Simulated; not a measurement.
# A GaN/AlN heterostructure: alignment and tunnelling, part 5 of 6

Is the second crystal in GaN/AlN a barrier for electrons, for holes, or both? The lead is GaN zinc blende(001) and the layer set into it AlN zinc blende(001), on a common net of side 3.164 Å (-1.7 % and +1.7 % against typed lattice constants near PBE's). Layer spacings come from each crystal relaxed along the normal on that net, and the joins take bond lengths estimated from both crystals. The first steps treat the bulk crystals alone. r2SCAN has lattice constants of its own, so the true strain differs. A measured valence offset exists (0.60 eV, GaN higher) and is compared at the end.

r2SCAN DFT, plane waves, PAW files (the session's first sound run).

So far. Step 12 (Aligning the bands): The valence offset is -0.91 eV. Inside the windows the averaged potential varies by 0.0023 eV at most, within the program's limit of 0.03 eV. By hand: the valence edge lies +4.224 eV from the mean potential in the first crystal and +3.329 eV in the second, and the means differ by -0.019 eV across the join, so the offset is (+3.329) − (+4.224) + (-0.019) = -0.913 eV. Step 14 (Relaxing the interfaces): The largest force component on a free atom ends at 0.0060 eV/Å.

## Step 15: T(E) with relaxed joins, stack GaN 16 / AlN 12, barrier thickness 12.78 Å

This step: r2SCAN DFT, plane waves, PAW files; ballistic transmission by layer matching, the first crystal as both leads.

T(E) again on the relaxed positions.

input.yaml reads:

```yaml
crystal:
  lattice:
    - [3.164, 0.0, 0.0]
    - [0.0, 3.164, 0.0]
    - [0.0, 0.0, 30.8483283551]
  atoms:
    - { symbol: "N", position: [0.5, 0.0, -0.000489283] }
    - { symbol: Ga, position: [0.5, 0.5, 0.0365664337] }
    - { symbol: "N", position: [0.0, 0.5, 0.0733019168] }
    - { symbol: Ga, position: [0.0, 0.0, 0.1099528752] }
    - { symbol: "N", position: [0.5, 0.0, 0.1466038336] }
    - { symbol: Ga, position: [0.5, 0.5, 0.1832547919] }
    - { symbol: "N", position: [0.0, 0.5, 0.2199057503] }
    - { symbol: Ga, position: [0.0, 0.0, 0.2565567087] }
    - { symbol: "N", position: [0.5, 0.0, 0.2932076671] }
    - { symbol: Ga, position: [0.5, 0.5, 0.3298586255] }
    - { symbol: "N", position: [0.0, 0.5, 0.3665095839] }
    - { symbol: Ga, position: [0.0, 0.0, 0.4031605423] }
    - { symbol: "N", position: [0.5, 0.0, 0.4398115007] }
    - { symbol: Ga, position: [0.5, 0.5, 0.476462459] }
    - { symbol: "N", position: [0.0, 0.5, 0.5131091119] }
    - { symbol: Ga, position: [0.0, 0.0, 0.5498311826] }
    - { symbol: "N", position: [0.5, 0.0, 0.5868615375] }
    - { symbol: Al, position: [0.5, 0.5, 0.6208675854] }
    - { symbol: "N", position: [0.0, 0.5, 0.6552698849] }
    - { symbol: Al, position: [0.0, 0.0, 0.6897395391] }
    - { symbol: "N", position: [0.5, 0.0, 0.7242142185] }
    - { symbol: Al, position: [0.5, 0.5, 0.7586859326] }
    - { symbol: "N", position: [0.0, 0.5, 0.7931637494] }
    - { symbol: Al, position: [0.0, 0.0, 0.8276393597] }
    - { symbol: "N", position: [0.5, 0.0, 0.8621184555] }
    - { symbol: Al, position: [0.5, 0.5, 0.8965970202] }
    - { symbol: "N", position: [0.0, 0.5, 0.9310743333] }
    - { symbol: Al, position: [0.0, 0.0, 0.9654786376] }
kpoints:
  mp_grid: { grid: [8, 8, 1] }
scf:
  occupations: { method: fixed }
  max_iter: 120
hamiltonian:
  xc: r2scan
output:
  eigenvalues: true
  transmission:
    leads: [[7, 9]]
    kpoints: [[0.0, 0.0]]
    e_range: [-1.5, 4.2]
    de: 0.07
  write_potential: true
  write_density: true
  volumetric_format: npy
checkpoint:
  write: relaxed.run
  compress: false
  write_wavefunctions: false
```

Run with:

```console
> dft run input.yaml --threads 4 --pin off --max-ram 16384MiB --backend cpu --events-out ev --progress --plain --runs-dir out
```

Numbers of over 12 decimals in the logs are rounded to 6 here.

Output:

```text
[...]
Crystal: 28 atoms, lattice volume = 308.819 Å³
Basis set: ecut = 500 eV, 7837 PW (Γ), exchange–correlation on 96×96×900 points (64 copies of the dense FFT grid, shifted against one another)
Bands: 124, of which v1, the nominal top of the filled ones, is band 96 counted from 1 (95 counted from 0)
Symmetry: 4 space group operations
[...]
k-points: 25 of 64
[...]
SCF iter   1: F=—  HF=-38980.828021 eV  |F-HF|=—  |Δ(HF+E_count)|=         —  Δρ=1.04e-2  dr2=1.97e-1  dr2_τ=1.66e0  ethr=1.77e-3  ⟨swp⟩=4.7  Hψ=11117  notcnv=0  defer=618
[...]
SCF iter   8: F=-38981.487847 eV  HF=-38981.487847 eV  |F-HF|=1.25e-8  |Δ(HF+E_count)|=   3.51e-8  Δρ=4.40e-6  dr2=5.90e-8  dr2_τ=4.97e-9  ethr=5.21e-11  ⟨swp⟩=16.6  Hψ=17063  notcnv=0
SCF 1 converged in 8 iterations: F = -38981.487847 eV  dr2 = 5.90e-8
[...]
transmission: 12 of 43 steps passed
transmission: 20 of 43 steps passed
[...]
transmission: 43 of 43 steps passed
SCF converged after 8 iterations
Free energy (F): -38981.487847 eV
[...]
Internal energy: -38981.487847 eV  (E = F + TS)
E sigma→0 (E₀):  -38981.487847 eV
Fermi energy:    8.547094 eV
[...]
--- Band table (eV; the first three rows and the last of 25) ---
  k-point 0: bands = [... 92 lower, 8.3149, 8.4108, 8.5469, 8.5471, 11.0902, 11.7754, 11.8525, 12.3719, ... 24 higher]
  k-point 1: bands = [... 92 lower, 8.2805, 8.2935, 8.3494, 8.5081, 11.8594, 12.2855, 12.4162, 12.8206, ... 24 higher]
  k-point 2: bands = [... 92 lower, 7.9540, 7.9625, 8.2020, 8.3656, 13.0860, 13.1938, 13.4739, 13.5573, ... 24 higher]
  k-point 24: bands = [... 92 lower, 6.0349, 6.0416, 6.0417, 6.0719, 12.0177, 12.0568, 12.6050, 12.6179, ... 24 higher]
--- Transmission ---
  basis      : 101 plane waves across, 43 finite elements along
  points     : 1, as listed
[...]
channels       : 0.000000e0 a spin
[...]
slowest decay  : 0.1590 /Å at (0.0000, 0.0000)
  junction   : crystal 0 to crystal 0, 10.12 to 38.71 Å
    transmission   : 0.000000e0 a spin
[...]
```

Elapsed: 58 s, on 4 threads of Arm Neoverse V2, shared host; peak memory 2.1 GiB; 3.8 min of CPU time.

Numbers from this step:

| Item | Value |
| --- | --- |
| gap on the k-mesh | 2.543 eV |
| potential step in the lower lead | 0.3 meV |

One spin. Transmission, mean over the listed wavevectors against energy, zero at the highest filled level on the SCF mesh:

```
energy (eV)  transmission, mean over the listed wavevectors
    -1.5000                                            2.45
    -1.3600                                            2.85
    -1.2200                                            2.38
    -1.0100                                            2.40
    -0.9400                                            2.50
    -0.7300                                           0.308
    -0.5200                                           0.119
    -0.2400                                          0.0404
    -0.0300                                         0.00929
     0.2500                                               0
     0.5300                                               0
     0.7400                                               0
     1.0200                                               0
     1.2300                                               0
     1.5100                                               0
     1.7200                                               0
     2.0000                                               0
     2.2800                                          1.3e-4
     2.4900                                         0.00231
     2.7700                                         0.00626
     2.9800                                          0.0112
     3.2600                                          0.0379
     3.4700                                          0.0281
     3.7500                                          0.0552
     3.8200                                           0.789
     4.0300                                           0.936
```

At the listed wavevectors the lead's channels close after +0.04 eV and open again at +2.28 eV (grid energies). At +2.48 eV, 0.2 eV over the upper of these grid energies, the mean transmission is 0.0022, and at -0.16 eV it is 0.028. In the worse lead the potential repeats within 0.3 meV, which the program lets pass.

## Step 16: Band offsets on the relaxed joins

This step: Band offsets by the line-up of averaged potentials, r2SCAN DFT, plane waves, PAW files.

The spacings at the joins set the interface dipole, so the alignment is repeated on the relaxed stack.

align.yaml reads:

```yaml
offset:
  left: { bulk: { run: GaN.run }, window: [6.206, 10.729], period: 2.2612 }
  right: { bulk: { run: AlN.run }, window: [21.799, 26.052], period: 2.1263 }
  interface: { run: relaxed.run, axis: 3 }
```

Run with:

```console
> dft align-bands align.yaml -- --threads 4 --pin off
```

Output:

```text
valence offset -0.682 eV, conduction offset +0.794 eV (right less left)
[...]
line-up +0.2124 eV
```

Wall time 0.07 s (4 threads).

This step gave:

```
valence-band offset                            : -0.6821 eV
conduction-band offset                         : 0.7941 eV
line-up of the mean potentials                 : 0.2124 eV
climb of the potential across the left window  : -3.73e-4 eV
climb of the potential across the right window : 0.001921 eV
```

The valence offset is -0.68 eV. Inside the windows the averaged potential varies by 0.0026 eV at most, within the program's limit of 0.03 eV. By hand: the valence edge lies +4.224 eV from the mean potential in the first crystal and +3.329 eV in the second, and the means differ by +0.212 eV across the join, so the offset is (+3.329) − (+4.224) + (+0.212) = -0.682 eV.

## Step 17: A check of the settings

This step: r2SCAN DFT, plane waves, PAW files; ballistic transmission by layer matching, the first crystal as both leads; changed: scf.convergence.dr2_threshold = 1e-09, kpoints.mp_grid.grid = [10, 10, 1], scf.occupations.method = "gaussian", scf.occupations.width = 0.2.

System of this step: GaN (16) / AlN (2). The cell holds 18 atoms: 9 N, 8 Ga and 1 Al. Cell: a = 3.164 Å, b = 3.164 Å, c = 20.340 Å, α = 85.5°, β = 85.5°, γ = 90.0°. Regions: 0: GaN, 16 atoms (8 N and 8 Ga); 1: AlN, 2 atoms (1 N and 1 Al). The structure's axis is c.

This run repeats an earlier one, its twin (the barrier run, GaN 16 / AlN 2), with four settings changed (kpoints.mp_grid.grid, scf.occupations.method, scf.occupations.width, scf.convergence.dr2_threshold; files written aside). It is meant to test how the run responds to these settings. Where the input is shown as a difference, that is against the step before, not the twin.

input.yaml reads:

```yaml
crystal:
  lattice:
    - [3.164, 0.0, 0.0]
    - [0.0, 3.164, 0.0]
    - [1.582, 1.582, 20.2168765374]
  atoms:
    - { symbol: "N", position: [0.5, 0.0, 0.0] }
    - { symbol: Ga, position: [0.4720376984, 0.4720376984, 0.0559246032] }
    - { symbol: "N", position: [-0.0559246032, 0.4440753968, 0.1118492065] }
    - { symbol: Ga, position: [-0.0838869048, -0.0838869048, 0.1677738097] }
    - { symbol: "N", position: [0.3881507935, -0.1118492065, 0.2236984129] }
    - { symbol: Ga, position: [0.3601884919, 0.3601884919, 0.2796230161] }
    - { symbol: "N", position: [-0.1677738097, 0.3322261903, 0.3355476194] }
    - { symbol: Ga, position: [-0.1957361113, -0.1957361113, 0.3914722226] }
    - { symbol: "N", position: [0.2763015871, -0.2236984129, 0.4473968258] }
    - { symbol: Ga, position: [0.2483392855, 0.2483392855, 0.5033214291] }
    - { symbol: "N", position: [-0.2796230161, 0.2203769839, 0.5592460323] }
    - { symbol: Ga, position: [-0.3075853178, -0.3075853178, 0.6151706355] }
    - { symbol: "N", position: [0.1644523806, -0.3355476194, 0.6710952387] }
    - { symbol: Ga, position: [0.136490079, 0.136490079, 0.727019842] }
    - { symbol: "N", position: [-0.3914722226, 0.1085277774, 0.7829444452] }
    - { symbol: Ga, position: [-0.4194345242, -0.4194345242, 0.8388690484] }
    - { symbol: "N", position: [0.053212508, -0.446787492, 0.893574984] }
    - { symbol: Al, position: [0.0269190007, 0.0269190007, 0.9461619986] }
kpoints:
  mp_grid: { grid: [10, 10, 1] }
scf:
  occupations: { method: gaussian, width: 0.2 }
  max_iter: 120
  convergence: { dr2_threshold: 1.0e-09 }
hamiltonian:
  xc: r2scan
output:
  eigenvalues: true
  transmission:
    leads: [[7, 9]]
    kpoints: [[0.0, 0.0]]
    e_range: [-1.5, 4.2]
    de: 0.07
  write_potential: true
  write_density: true
  volumetric_format: npy
```

Run with:

```console
> dft run input.yaml --threads 4 --pin off --max-ram 16384MiB --backend cpu --events-out ev --progress --plain --runs-dir out
```

Output:

```text
[...]
Crystal: 18 atoms, lattice volume = 202.389 Å³
Basis set: ecut = 500 eV, 5105 PW (Γ), exchange–correlation on 96×96×600 points (64 copies of the dense FFT grid, shifted against one another)
Bands: 94, of which v1, the nominal top of the filled ones, is band 76 counted from 1 (75 counted from 0)
Symmetry: 1 space group operations
k-points: 52 of 100 (time reversal used)
[...]
SCF iter   1: F=—  HF=-34339.061790 eV  |F-HF|=—  |Δ(HF+E_count)|=         —  Δρ=1.19e-2  dr2=1.27e-1  dr2_τ=9.20e-1  ethr=1.77e-3  ⟨swp⟩=6.3  Hψ=18348  notcnv=0  defer=1
[...]
SCF iter  11: F=-34339.383814 eV  HF=-34339.383814 eV  |F-HF|=7.28e-12  |Δ(HF+E_count)|=  6.11e-10  Δρ=2.21e-7  dr2=7.19e-11  dr2_τ=4.45e-12  ethr=1.00e-12  ⟨swp⟩=3.0  Hψ=11199  notcnv=0
SCF 1 converged in 11 iterations: F = -34339.383814 eV  dr2 = 7.19e-11
[...]
transmission: 4 of 29 steps passed
transmission: 12 of 29 steps passed
[...]
transmission: 29 of 29 steps passed
SCF converged after 11 iterations
Free energy (F): -34339.383814 eV
[...]
Internal energy: -34339.383814 eV  (E = F + TS)
E sigma→0 (E₀):  -34339.383814 eV
Fermi energy:    10.475346 eV
[...]
--- Band table (eV; the first three rows and the last of 52) ---
  k-point 0: bands = [... 72 lower, 8.9595, 9.2079, 9.2821, 9.2838, 11.6507, 12.7942, 13.0065, 13.1339, ... 14 higher]
  k-point 1: bands = [... 72 lower, 8.9514, 8.9884, 9.0932, 9.2552, 12.2591, 13.0486, 13.2738, 13.5202, ... 14 higher]
  k-point 2: bands = [... 72 lower, 8.8418, 8.8715, 8.9247, 9.1646, 13.2920, 13.5941, 13.8200, 14.3422, ... 14 higher]
  k-point 51: bands = [... 72 lower, 6.4029, 6.4043, 6.5006, 6.5125, 12.9666, 13.1853, 13.3623, 13.9615, ... 14 higher]
--- Transmission ---
  basis      : 101 plane waves across, 29 finite elements along
  points     : 1, as listed
[...]
channels       : 0.000000e0 a spin
[...]
slowest decay  : 0.1605 /Å at (0.0000, 0.0000)
  junction   : crystal 0 to crystal 0, 10.12 to 28.08 Å
    transmission   : 0.000000e0 a spin
[...]
```

It took 63 s on 4 threads; peak memory 1.5 GiB; 4.1 min of CPU time.

Residual by cycle:

cycle, log10 residual and a bar from the least value:
```
        1       -0.9 ##############################
        2       -1.4 #############################
        3       -1.9 ###########################
        4       -3.8 #####################
        5       -4.6 ##################
        6       -5.3 ################
        7       -6.5 ############
        8       -7.3 #########
        9       -8.2 ######
       10       -9.0 ####
       11      -10.1
```

The run finished with changed settings (scf.convergence.dr2_threshold = 1e-09, kpoints.mp_grid.grid = [10, 10, 1], scf.occupations.method = "gaussian" and scf.occupations.width = 0.2); it serves as a test.

Side by side:

```
         quantity   this run  sound run  difference
 free energy (eV)  -34339.38  -34339.38    -0.00104
Fermi energy (eV)     10.475     9.2841        1.19
```

(Continued in part 6 of 6.)

[Logs are printed without paths, hosts, clocks, repeated set-up lines and the standing remarks that a program may print on its own settings, such as how far it seeks lower states.]

[Hosts, paths, dates, database ids (printed as entryN), source tags and the programs' standing remarks are cut or masked in the printed files.]
